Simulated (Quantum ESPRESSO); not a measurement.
## CsH (invented, h-BN type): deformation potentials from strained cells

What does a small strain do to the gap and valleys of CsH (invented, h-BN type)? The cell was relaxed beforehand at this level; its volume lies 19.3 % under that of the starting entry.

Method: DFT LDA, scalar-relativistic, plane waves, PseudoDojo stringent norm-conserving pseudopotentials, in Quantum ESPRESSO 7.5.

## Step 1: Set-up

The structure is hexagonal, space group P6_3/mmc (No. 194). Conventional cell: a = 5.092 Å, b = 5.092 Å, c = 6.077 Å, α = 90.00°, β = 90.00°, γ = 120.00°. Cs has 5 H at 2.94 to 3.04 Å nearest. Nearest to H lie 5 Cs at 2.94 to 3.04 Å. Farther neighbours are not listed.

## Step 2: Ground state

The self-consistent density of the unstrained cell, on which its band runs build.

scf.in reads:

```
&control
   calculation = 'scf'
   prefix = 'x'
   outdir = './tmp'
   pseudo_dir = './pseudo'
   tprnfor = .true.
   tstress = .true.
/
&system
   ibrav = 0
   nat = 4
   ntyp = 2
   ecutwfc = 74.0
   occupations = 'fixed'
   nbnd = 12
/
&electrons
   conv_thr = 1.0d-12
   mixing_beta = 0.7
   electron_maxstep = 100
/
ATOMIC_SPECIES
 Cs    132.9055  Cs.upf
 H       1.0080  H.upf
CELL_PARAMETERS angstrom
     5.091746540    0.000000000    0.000000000
    -2.545873270    4.409581853    0.000000000
     0.000000000    0.000000000    6.076500607
ATOMIC_POSITIONS crystal
 Cs     0.333333333   0.666666667   0.250000000
 Cs     0.666666667   0.333333333   0.750000000
 H      0.666666667   0.333333333   0.250000000
 H      0.333333333   0.666666667   0.750000000
K_POINTS automatic
 6 6 4 0 0 0
```

Command:

```
> OMP_NUM_THREADS=1 mpirun -n 4 pw.x -nk 4 -in scf.in > scf.out
```

Output:

```text
Program PWSCF v.7.5

     This program is part of the open-source Quantum ESPRESSO suite
     for quantum simulation of materials; please cite
         "P. Giannozzi et al., J. Phys.:Condens. Matter 21 395502 (2009);
         "P. Giannozzi et al., J. Phys.:Condens. Matter 29 465901 (2017);
         "P. Giannozzi et al., J. Chem. Phys. 152 154105 (2020);
     in publications or presentations arising from this work. More details at

     Message from routine setup:
[...]
Total force =     0.000000     Total SCF correction =     0.000000

     Computing stress (Cartesian axis) and pressure

          total   stress  (Ry/bohr**3)                   (kbar)     P=        0.02
   0.00000034  -0.00000000   0.00000000            0.05       -0.00        0.00
  -0.00000000   0.00000034   0.00000000           -0.00        0.05        0.00
   0.00000000   0.00000000  -0.00000023            0.00        0.00       -0.03

     Writing all to output data dir ./tmp/x.save/ :
     XML data file, charge density, pseudopotentials, collected wavefunctions

   JOB DONE.
[key lines of the parts left out:]
!    total energy              =     -96.09839801 Ry
convergence has been achieved in  11 iterations
```

It took 17 s on 4 MPI ranks of Arm Neoverse V2, shared host; peak memory 0.13 GiB.

This step gave:

```yaml
free_energy: -1307.4853 eV
energy_per_atom: -326.8713 eV
volume_per_atom: 34.11 Å³
pressure: 0.002333 GPa
gap_on_the_ground_state_mesh: 2.558 eV
```

At this level the gap is 2.56 eV on the k-mesh of the self-consistent run, which can miss the band edges.

## Step 3: Effective masses

The curvature is taken from levels at small steps around each extremum, in 13 directions and at two step lengths.

bands.in reads:

```
&control
  verbosity = 'high'
   calculation = 'bands'
   prefix = 'x'
   outdir = './tmp'
   pseudo_dir = './pseudo'
/
&system
  nbnd = 20
   ibrav = 0
   nat = 4
   ntyp = 2
   ecutwfc = 74.0
   occupations = 'fixed'
/
&electrons
  diago_full_acc = .true.
  diago_thr_init = 1.0d-9
   conv_thr = 1.0d-12
   mixing_beta = 0.7
   electron_maxstep = 100
/
ATOMIC_SPECIES
 Cs    132.9055  Cs.upf
 H       1.0080  H.upf
CELL_PARAMETERS angstrom
     5.091746540    0.000000000    0.000000000
    -2.545873270    4.409581853    0.000000000
     0.000000000    0.000000000    6.076500607
ATOMIC_POSITIONS crystal
 Cs     0.333333333   0.666666667   0.250000000
 Cs     0.666666667   0.333333333   0.750000000
 H      0.666666667   0.333333333   0.250000000
 H      0.333333333   0.666666667   0.750000000
K_POINTS crystal
 106
   0.000000000  0.337578883  0.363500135 1
   0.032415065  0.321371351  0.363500135 1
   0.000000000  0.365651153  0.363500135 1
   0.000000000  0.337578883  0.402184339 1
   0.022920912  0.345968520  0.363500135 1
   0.022920912  0.306268335  0.363500135 1
   0.022920912  0.326118427  0.390853998 1
   0.022920912  0.326118427  0.336146272 1
      [... 98 more points cut here ...]
```

Command:

```
> OMP_NUM_THREADS=1 mpirun -n 4 pw.x -nk 4 -in bands.in > bands.out
```

Output:

```text
[banner, memory and clock lines left out]
Program PWSCF v.7.5

     Atomic positions and unit cell read from directory:
     ./tmp/x.save/

     Message from routine setup:
     using ibrav=0 with symmetry is DISCOURAGED, use correct ibrav instead

     G-vector sticks info

     bravais-lattice index     =            0
     lattice parameter (alat)  =       9.6220  a.u.
     unit-cell volume          =     920.6919 (a.u.)^3
     number of atoms/cell      =            4
     number of atomic types    =            2
     number of electrons       =        20.00
[...]
9.3555   9.4619  10.2183  10.5445

          k = 0.0000 0.4222 0.3046 (  9899 PWs)   bands (ev):

[...]
9.4264   9.4971  10.1606  10.5777

          k = 0.0000 0.3898 0.3370 (  9899 PWs)   bands (ev):

[...]
9.5409   9.5481  10.2023  10.5070

     [... levels at further points cut ...]
          k = 0.3708 0.5399-0.4564 (  9908 PWs)   bands (ev):

   -18.4657 -18.4636  -5.8212  -5.8127  -5.3893  -5.3086  -4.8909  -4.8795
     2.7255   2.7301   5.8351   5.8880   6.3262   6.3340   8.4684   8.6077
     8.9023   8.9715  10.8520  10.8800

     XML data file, pseudopotentials, collected wavefunctions
```

The job ended after 1.7 min (4 MPI ranks; peak memory 0.09 GiB; 6.9 min of CPU time).

This step gave:

| Property | Result |
| --- | --- |
| gap | 2.544 eV |
| least direct gap at the extrema | 2.880 eV |

Principal masses from central differences at 0.008 and 0.03 1/Å; none where several bands meet, where no mass tensor could be fitted or where the gap at the point is too small for a parabola; 0.04 and 0.08 1/Å away from Γ, extrapolated to zero step, since the plane-wave count jumps with k. Band extrema:

```csv
band,point,k1,k2,k3,valleys in the zone,degeneracy,E - E_VBM (eV),direct gap there (eV),m1 (m_e),m2 (m_e),m3 (m_e),DOS mass of one valley (m_e),conductivity mass (m_e),non-parabolicity (1/eV)
conduction,"(0,0.34,0.36)",0,0.3376,0.3635,12,1,2.544,2.88,0.801,2.27,6.92,2.33,1.64,-
valence,H,0.3333,0.3333,-0.5,2,2,0,3.255,-,-,-,-,-,-
```

The refined gap is 2.544 eV, 13 meV under the value on the ground-state mesh, which misses an extremum. Spin–orbit coupling is left out, and with these heavy atoms it can move the edges and change the masses.

## Step 4: Ground state of the strained cell: uniform, +1 %

Uniform scaling of the cell gives the volume potentials and the stiffness against it.

The cell differs from the one that the last finished run ended in (a 5.092 → 5.143 Å, b 5.092 → 5.143 Å, c 6.077 → 6.137 Å).

scf.in, as its differences from that of step 2:

```diff
@@ -17,3 +17,3 @@
 &electrons
-   conv_thr = 1.0d-12
+   conv_thr = 1.0d-10
    mixing_beta = 0.7
@@ -25,5 +25,5 @@
 CELL_PARAMETERS angstrom
-     5.091746540    0.000000000    0.000000000
-    -2.545873270    4.409581853    0.000000000
-     0.000000000    0.000000000    6.076500607
+     5.142664005    0.000000000    0.000000000
+    -2.571332003    4.453677672    0.000000000
+     0.000000000    0.000000000    6.137265613
 ATOMIC_POSITIONS crystal
```

Command:

```
> OMP_NUM_THREADS=1 mpirun -n 4 pw.x -nk 4 -in scf.in > scf.out
```

Output:

```text
[banner, memory and clock lines left out]
Program PWSCF v.7.5

     Message from routine setup:
     using ibrav=0 with symmetry is DISCOURAGED, use correct ibrav instead

     G-vector sticks info

     bravais-lattice index     =            0
     lattice parameter (alat)  =       9.7182  a.u.
     unit-cell volume          =     948.5898 (a.u.)^3
     number of atoms/cell      =            4
     number of atomic types    =            2
     number of electrons       =        20.00
[...]
atom    4 type  2   force =     0.00000000    0.00000000    0.00000000

     Total force =     0.000000     Total SCF correction =     0.000000

     Computing stress (Cartesian axis) and pressure

          total   stress  (Ry/bohr**3)                   (kbar)     P=       -2.60
  -0.00001629  -0.00000000   0.00000000           -2.40       -0.00        0.00
  -0.00000000  -0.00001629  -0.00000000           -0.00       -2.40       -0.00
   0.00000000  -0.00000000  -0.00002050            0.00       -0.00       -3.02

     XML data file, charge density, pseudopotentials, collected wavefunctions
[key lines of the parts left out:]
!    total energy              =     -96.09815648 Ry
convergence has been achieved in   9 iterations
```

It took 15 s on 4 MPI ranks; peak memory 0.22 GiB; 58 s of CPU time.

The run ends at a pressure of -0.26 GPa.

## Step 5: Strained cell: uniform, +1 %

The levels at the band extrema in this cell.

bands.in reads:

```
&control
  verbosity = 'high'
   calculation = 'bands'
   prefix = 'x'
   outdir = './tmp'
   pseudo_dir = './pseudo'
/
&system
  nbnd = 18
   ibrav = 0
   nat = 4
   ntyp = 2
   ecutwfc = 74.0
   occupations = 'fixed'
/
&electrons
  diago_full_acc = .true.
  diago_thr_init = 1.0d-9
   conv_thr = 1.0d-10
   mixing_beta = 0.7
   electron_maxstep = 100
/
ATOMIC_SPECIES
 Cs    132.9055  Cs.upf
 H       1.0080  H.upf
CELL_PARAMETERS angstrom
     5.142664005    0.000000000    0.000000000
    -2.571332003    4.453677672    0.000000000
     0.000000000    0.000000000    6.137265613
ATOMIC_POSITIONS crystal
 Cs     0.333333333   0.666666667   0.250000000
 Cs     0.666666667   0.333333333   0.750000000
 H      0.666666667   0.333333333   0.250000000
 H      0.333333333   0.666666667   0.750000000
K_POINTS crystal
 7
  -0.337578883  0.337578883 -0.363500135 1
  -0.337578883  0.337578883  0.363500135 1
   0.000000000 -0.337578883 -0.363500135 1
   0.000000000 -0.337578883  0.363500135 1
  -0.337578883  0.000000000 -0.363500135 1
  -0.337578883  0.000000000  0.363500135 1
   0.333333333  0.333333333  0.500000000 1
```

Command:

```
> OMP_NUM_THREADS=1 mpirun -n 4 pw.x -nk 4 -in bands.in > bands.out
```

Output:

```text
[banner, memory and clock lines left out]
Program PWSCF v.7.5

     Atomic positions and unit cell read from directory:
     ./tmp/x.save/

     Message from routine setup:
     using ibrav=0 with symmetry is DISCOURAGED, use correct ibrav instead

     G-vector sticks info

     bravais-lattice index     =            0
     lattice parameter (alat)  =       9.7182  a.u.
     unit-cell volume          =     948.5898 (a.u.)^3
     number of atoms/cell      =            4
     number of atomic types    =            2
     number of electrons       =        20.00
[...]
-18.7088 -18.6742  -5.9641  -5.8326  -5.5350  -5.3632  -5.3208  -5.1485
[...]
9.1085   9.1385

          k = 0.0000-0.3898-0.3046 ( 10214 PWs)   bands (ev):

[...]
9.1085   9.1385

          k = 0.0000-0.3898 0.3046 ( 10214 PWs)   bands (ev):

[...]
9.1085   9.1385

     [... levels at further points cut ...]
          k = 0.3333 0.5774 0.4190 ( 10206 PWs)   bands (ev):

   -18.6871 -18.6871  -5.9931  -5.9931  -5.5622  -5.5622  -5.1233  -5.1233
     2.5320   2.5320   5.7976   5.7976   5.9159   5.9159   8.4535   8.4535
     8.4811   8.4811

     XML data file, pseudopotentials, collected wavefunctions
```

The job ended after 6.4 s (4 MPI ranks; peak memory 0.22 GiB; 25 s of CPU time).

From the highest filled level of the list; bands 1 to 10 are filled. Levels at the listed points:

```csv
k1,k2,k3,band 8 (eV),band 9 (eV),band 10 (eV),band 11 (eV),band 12 (eV),band 13 (eV)
-0.3376,0.3376,-0.3635,-7.681,-0.4137,-0.3107,2.57,2.88,4.581
-0.3376,0.3376,0.3635,-7.681,-0.4137,-0.3107,2.57,2.88,4.581
0,-0.3376,-0.3635,-7.681,-0.4137,-0.3107,2.57,2.88,4.581
0,-0.3376,0.3635,-7.681,-0.4137,-0.3107,2.57,2.88,4.581
-0.3376,0,-0.3635,-7.681,-0.4137,-0.3107,2.57,2.88,4.581
-0.3376,0,0.3635,-7.681,-0.4137,-0.3107,2.57,2.88,4.581
0.3333,0.3333,0.5,-7.655,0,0,3.266,3.266,3.384
```

## Step 6: Ground state of the strained cell: uniform, -1 %

The same strain reversed: the difference of the two runs gives the linear term.

The cell differs from the one that the last finished run ended in (a 5.143 → 5.041 Å, b 5.143 → 5.041 Å, c 6.137 → 6.016 Å).

scf.in, as its differences from that of step 4:

```diff
@@ -25,5 +25,5 @@
 CELL_PARAMETERS angstrom
-     5.142664005    0.000000000    0.000000000
-    -2.571332003    4.453677672    0.000000000
-     0.000000000    0.000000000    6.137265613
+     5.040829074    0.000000000    0.000000000
+    -2.520414537    4.365486035    0.000000000
+     0.000000000    0.000000000    6.015735601
 ATOMIC_POSITIONS crystal
```

Command:

```
> OMP_NUM_THREADS=1 mpirun -n 4 pw.x -nk 4 -in scf.in > scf.out
```

Output:

```text
[banner, memory and clock lines left out]
Program PWSCF v.7.5

     Message from routine setup:
     using ibrav=0 with symmetry is DISCOURAGED, use correct ibrav instead

     G-vector sticks info

     bravais-lattice index     =            0
     lattice parameter (alat)  =       9.5258  a.u.
     unit-cell volume          =     893.3465 (a.u.)^3
     number of atoms/cell      =            4
     number of atomic types    =            2
     number of electrons       =        20.00
[...]
atom    4 type  2   force =     0.00000000   -0.00000000    0.00000000

     Total force =     0.000000     Total SCF correction =     0.000000

     Computing stress (Cartesian axis) and pressure

          total   stress  (Ry/bohr**3)                   (kbar)     P=        2.96
   0.00001888  -0.00000000   0.00000000            2.78       -0.00        0.00
  -0.00000000   0.00001888   0.00000000           -0.00        2.78        0.00
   0.00000000   0.00000000   0.00002267            0.00        0.00        3.33

     XML data file, charge density, pseudopotentials, collected wavefunctions
[key lines of the parts left out:]
!    total energy              =     -96.09811801 Ry
convergence has been achieved in  10 iterations
```

Wall time 15 s (4 MPI ranks); peak memory 0.22 GiB.

The run ends at a pressure of 0.30 GPa.

## Step 7: Strained cell: uniform, -1 %

bands.in, as its differences from that of step 5:

```diff
@@ -26,5 +26,5 @@
 CELL_PARAMETERS angstrom
-     5.142664005    0.000000000    0.000000000
-    -2.571332003    4.453677672    0.000000000
-     0.000000000    0.000000000    6.137265613
+     5.040829074    0.000000000    0.000000000
+    -2.520414537    4.365486035    0.000000000
+     0.000000000    0.000000000    6.015735601
 ATOMIC_POSITIONS crystal
```

Command:

```
> OMP_NUM_THREADS=1 mpirun -n 4 pw.x -nk 4 -in bands.in > bands.out
```

Output:

```text
[banner, memory and clock lines left out]
Program PWSCF v.7.5

     Atomic positions and unit cell read from directory:
     ./tmp/x.save/

     Message from routine setup:
     using ibrav=0 with symmetry is DISCOURAGED, use correct ibrav instead

     G-vector sticks info

     bravais-lattice index     =            0
     lattice parameter (alat)  =       9.5258  a.u.
     unit-cell volume          =     893.3465 (a.u.)^3
     number of atoms/cell      =            4
     number of atomic types    =            2
     number of electrons       =        20.00
[...]
-18.2627 -18.2193  -5.6123  -5.4612  -5.1033  -4.9027  -4.8570  -4.6543
[...]
9.6401   9.7192

          k = 0.0000-0.3898-0.3046 (  9605 PWs)   bands (ev):

[...]
9.6401   9.7192

          k = 0.0000-0.3898 0.3046 (  9605 PWs)   bands (ev):

[...]
9.6401   9.7192

     [... levels at further points cut ...]
          k = 0.3333 0.5774 0.4190 (  9612 PWs)   bands (ev):

   -18.2350 -18.2350  -5.6469  -5.6469  -5.1412  -5.1412  -4.6234  -4.6234
     2.9791   2.9791   6.2224   6.2224   6.3718   6.3718   8.9509   8.9509
     8.9787   8.9787

     XML data file, pseudopotentials, collected wavefunctions
```

Elapsed: 6.2 s, on 4 MPI ranks; peak memory 0.22 GiB; 24 s of CPU time.

From the highest filled level of the list; bands 1 to 10 are filled. Levels at the listed points:

```csv
k1,k2,k3,band 8 (eV),band 9 (eV),band 10 (eV),band 11 (eV),band 12 (eV),band 13 (eV)
-0.3376,0.3376,-0.3635,-7.633,-0.4347,-0.3632,2.517,2.848,4.576
-0.3376,0.3376,0.3635,-7.633,-0.4347,-0.3632,2.517,2.848,4.576
0,-0.3376,-0.3635,-7.633,-0.4347,-0.3632,2.517,2.848,4.576
0,-0.3376,0.3635,-7.633,-0.4347,-0.3632,2.517,2.848,4.576
-0.3376,0,-0.3635,-7.633,-0.4347,-0.3632,2.517,2.848,4.576
-0.3376,0,0.3635,-7.633,-0.4347,-0.3632,2.517,2.848,4.576
0.3333,0.3333,0.5,-7.603,0,0,3.243,3.243,3.393
```

## Step 8: Ground state of the strained cell: along x, +1 %

A stretch along x gives the potentials and stresses for that axis.

The cell differs from the one that the last finished run ended in (a 5.041 → 5.143 Å, b 5.041 → 5.105 Å, c 6.016 → 6.077 Å, γ 120.0 → 120.2°).

relax.in reads:

```
&control
   calculation = 'relax'
   prefix = 'x'
   outdir = './tmp'
   pseudo_dir = './pseudo'
   tprnfor = .true.
   tstress = .true.
   forc_conv_thr = 1.5d-04
   etot_conv_thr = 1.0d-06
   nstep = 40
/
&system
   ibrav = 0
   nat = 4
   ntyp = 2
   ecutwfc = 74.0
   occupations = 'fixed'
   nbnd = 12
/
&electrons
   conv_thr = 1.0d-10
   mixing_beta = 0.7
   electron_maxstep = 100
/
&ions
/
ATOMIC_SPECIES
 Cs    132.9055  Cs.upf
 H       1.0080  H.upf
CELL_PARAMETERS angstrom
     5.142664005    0.000000000    0.000000000
    -2.571332003    4.409581853    0.000000000
     0.000000000    0.000000000    6.076500607
ATOMIC_POSITIONS crystal
 Cs     0.333333333   0.666666667   0.250000000
 Cs     0.666666667   0.333333333   0.750000000
 H      0.666666667   0.333333333   0.250000000
 H      0.333333333   0.666666667   0.750000000
K_POINTS automatic
 6 6 4 0 0 0
```

Command:

```
> OMP_NUM_THREADS=1 mpirun -n 4 pw.x -nk 4 -in relax.in > relax.out
```

Output:

```text
[banner, memory and clock lines left out]
Program PWSCF v.7.5

     Message from routine setup:
     using ibrav=0 with symmetry is DISCOURAGED, use correct ibrav instead

     G-vector sticks info

     bravais-lattice index     =            0
     lattice parameter (alat)  =       9.7182  a.u.
     unit-cell volume          =     929.8988 (a.u.)^3
     number of atoms/cell      =            4
     number of atomic types    =            2
     number of electrons       =        20.00
[...]
bfgs converged in   9 scf cycles and   8 bfgs steps
     (criteria: energy <  1.0E-06 Ry, force <  1.5E-04 Ry/Bohr)

     End of BFGS Geometry Optimization

     Final energy             =     -96.0983630115 Ry

     File ./tmp/x.bfgs deleted, as requested
Begin final coordinates

ATOMIC_POSITIONS (crystal)
[...]
H                0.6673135200        0.3346270391        0.2500000000
H                0.3326864800        0.6653729609        0.7500000000
End final coordinates

     XML data file, charge density, pseudopotentials, collected wavefunctions
[key lines of the parts left out:]
!    total energy              =     -96.09836301 Ry
convergence has been achieved in   2 iterations
```

Elapsed: 2.1 min, on 4 MPI ranks; peak memory 0.22 GiB.

Relaxation path:

```csv
step,energy less that of the first step (eV),largest force (eV/Å)
1,0.0000,0.0150
2,0.0000,0.0143
3,0.0000,0.0136
4,-0.0001,0.0125
5,-0.0001,0.0109
6,-0.0001,0.0085
7,-0.0002,0.0049
8,-0.0002,0.0004
9,-0.0002,0.0004
```

The relaxed structure:

```cif
data_structure
_symmetry_space_group_name_H-M 'P 1'
_symmetry_Int_Tables_number 1
_cell_length_a 5.1427
_cell_length_b 5.1045
_cell_length_c 6.0765
_cell_angle_alpha 90.000
_cell_angle_beta 90.000
_cell_angle_gamma 120.247
_cell_volume 137.80
loop_
_atom_site_label
_atom_site_type_symbol
_atom_site_fract_x
_atom_site_fract_y
_atom_site_fract_z
_atom_site_occupancy
Cs1 Cs 0.33254 0.66508 0.25000 1
Cs2 Cs 0.66746 0.33492 0.75000 1
H3 H 0.66731 0.33463 0.25000 1
H4 H 0.33269 0.66537 0.75000 1
```

From the first step to the last the energy fell by 0.000 eV, and the largest move was 0.007 Å (Cs2 and 1 other atom alike).

(Continued in part 2 of 2.)

[Launcher and loader lines and one remark on files are left out of these logs.]

[Logs are printed without paths, hosts, clocks, repeated set-up lines and the standing remarks that a program may print on its own settings, such as how far it seeks lower states.]

[Hosts, paths, dates, database ids (printed as entryN), source tags and the programs' standing remarks are cut or masked in the printed files.]
